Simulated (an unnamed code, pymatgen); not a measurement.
## What cell gives these lines?

Radiation: Cu Kα1 X-rays, λ = 1.54056 Å. One phase. Its formula is K0.7Al3.

Calculated pattern (pymatgen): kinematic powder X-ray diffraction, neutral independent atoms without anomalous dispersion, Lorentz-polarisation factor of an unpolarised beam without monochromator, no thermal factor. Listed are lines of intensity 0.1 or more between 10° and 85°, the first 40.

```
2θ (°)   d (Å)      I
13.226  6.6886   71.2
23.012  3.8617   10.7
24.087  3.6917    9.4
26.633  3.3443   24.1
33.555  2.6685  100.0
35.479  2.5281   27.7
40.423  2.2295    0.7
40.729  2.2135   19.9
41.081  2.1953    3.7
43.006  2.1014    6.3
45.515  1.9913   33.4
47.023  1.9308    6.6
47.294  1.9204    2.5
49.067  1.8551    2.0
49.329  1.8458    7.9
53.514  1.7109   28.4
54.858  1.6721    3.4
55.101  1.6654   14.4
58.729  1.5708    0.6
58.999  1.5643    0.3
60.263  1.5345    7.1
63.706  1.4596    1.9
63.928  1.4551    4.9
64.184  1.4498    2.1
64.625  1.4410    0.4
65.608  1.4218    1.6
67.516  1.3862    1.7
69.576  1.3501   10.7
70.314  1.3377    2.3
70.524  1.3342    3.1
73.512  1.2872    8.4
73.959  1.2805    2.2
74.372  1.2744    0.8
75.090  1.2640    0.8
75.296  1.2611    7.4
77.506  1.2306    6.8
78.417  1.2185    2.0
78.653  1.2155    0.8
79.763  1.2013    1.8
83.271  1.1594   10.4
```

**Task.** Index the lines, give the cell and say what the absences tell of the space group.

A cell with hexagonal axes accounts for every line: 1/d² = 4(h² + hk + k²)/(3a²) + l²/c². Least squares over the listed lines gives 4/(3a²) = 0.022353 and 1/c² = 0.051024 Å⁻².

| 2θ (°) | 1/d² obs | hkl | 1/d² calc |
| --- | --- | --- | --- |
| 13.226 | 0.02235 | 100 | 0.02235 |
| 23.012 | 0.06706 | 110 | 0.06706 |
| 24.087 | 0.07338 | 101 | 0.07338 |
| 26.633 | 0.08941 | 200 | 0.08941 |
| 33.555 | 0.14043 | 201 | 0.14043 |
| 35.479 | 0.15647 | 210 | 0.15647 |
| 40.423 | 0.20117 | 300 | 0.20117 |
| 40.729 | 0.20410 | 002 | 0.20410 |
| 41.081 | 0.20749 | 211 | 0.20749 |
| 43.006 | 0.22645 | 102 | 0.22645 |
| 45.515 | 0.25220 | 301 | 0.25220 |
| 47.023 | 0.26823 | 220 | 0.26823 |
| 47.294 | 0.27115 | 112 | 0.27115 |
| 49.067 | 0.29058 | 310 | 0.29058 |
| 49.329 | 0.29350 | 202 | 0.29351 |
| 53.514 | 0.34161 | 311 | 0.34161 |
| 54.858 | 0.35764 | 400 | 0.35764 |
| 55.101 | 0.36056 | 212 | 0.36056 |
| 58.729 | 0.40527 | 302 | 0.40527 |
| 58.999 | 0.40866 | 401 | 0.40867 |
| 60.263 | 0.42470 | 320 | 0.42470 |
| 63.706 | 0.46940 | 410 | 0.46941 |
| 63.928 | 0.47233 | 222 | 0.47233 |
| 64.184 | 0.47572 | 321 | 0.47572 |
| 64.625 | 0.48157 | 103 | 0.48157 |
| 65.608 | 0.49468 | 312 | 0.49468 |
| 67.516 | 0.52043 | 411 | 0.52043 |
| 69.576 | 0.54863 | 203 | 0.54863 |
| 70.314 | 0.55882 | 500 | 0.55882 |
| 70.524 | 0.56173 | 402 | 0.56174 |
| 73.512 | 0.60353 | 330 | 0.60352 |
| 73.959 | 0.60984 | 501 | 0.60984 |
| 74.372 | 0.61568 | 213 | 0.61568 |
| 75.090 | 0.62587 | 420 | 0.62587 |
| 75.296 | 0.62880 | 322 | 0.62880 |
| 77.506 | 0.66039 | 303 | 0.66039 |
| 78.417 | 0.67350 | 412 | 0.67350 |
| 78.653 | 0.67690 | 421 | 0.67690 |
| 79.763 | 0.69293 | 510 | 0.69293 |
| 83.271 | 0.74396 | 511 | 0.74396 |

Cell: a = 7.7233 Å, c = 4.4270 Å; volume 228.7 Å³.

In the true structure no condition holds for general hkl: the lattice is primitive. Further conditions: hhl: l=2n (conditions on zones mark glide planes, those on rows screw axes). Absences alone leave P31c, P-31c, P6_3mc, P-62c and P6_3/mmc; intensities must choose among them.

In the model, 2 formula units of K0.7Al3 fill the cell, 28.6 Å³ a site, density 1.57 g/cm³.

Structure used (K0.7Al3, P6_3/mmc (no. 194)):

| site | atom | x | y | z | occupancy |
| --- | --- | --- | --- | --- | --- |
| 2d | K | 1/3 | 2/3 | 3/4 | 0.7 |
| 6h | Al | 0.1204 | 0.8796 | 1/4 | 1 |

A made-up structure: cell and coordinates come from a r2SCAN relaxation of a made-up starting structure. For this simulation it was changed by hand, without relaxation: 0.3 of the K site 1 is left empty.

Measured cost of the runs behind these results (KAl3), all on 4 threads of Arm Neoverse N1, shared host:

| program | run | level | atoms | k-mesh | cutoff | wall time |
| --- | --- | --- | --- | --- | --- | --- |
| pymatgen | X-ray powder pattern | – | – | – | – | 2 s |
| unnamed code | cell relaxation | r2SCAN | 8 | 5×5×5 | 500 eV | 61 s |

[Logs are printed without paths, hosts, clocks, repeated set-up lines and the standing remarks that a program may print on its own settings, such as how far it seeks lower states.]

[A formula made up here can match a known compound.]
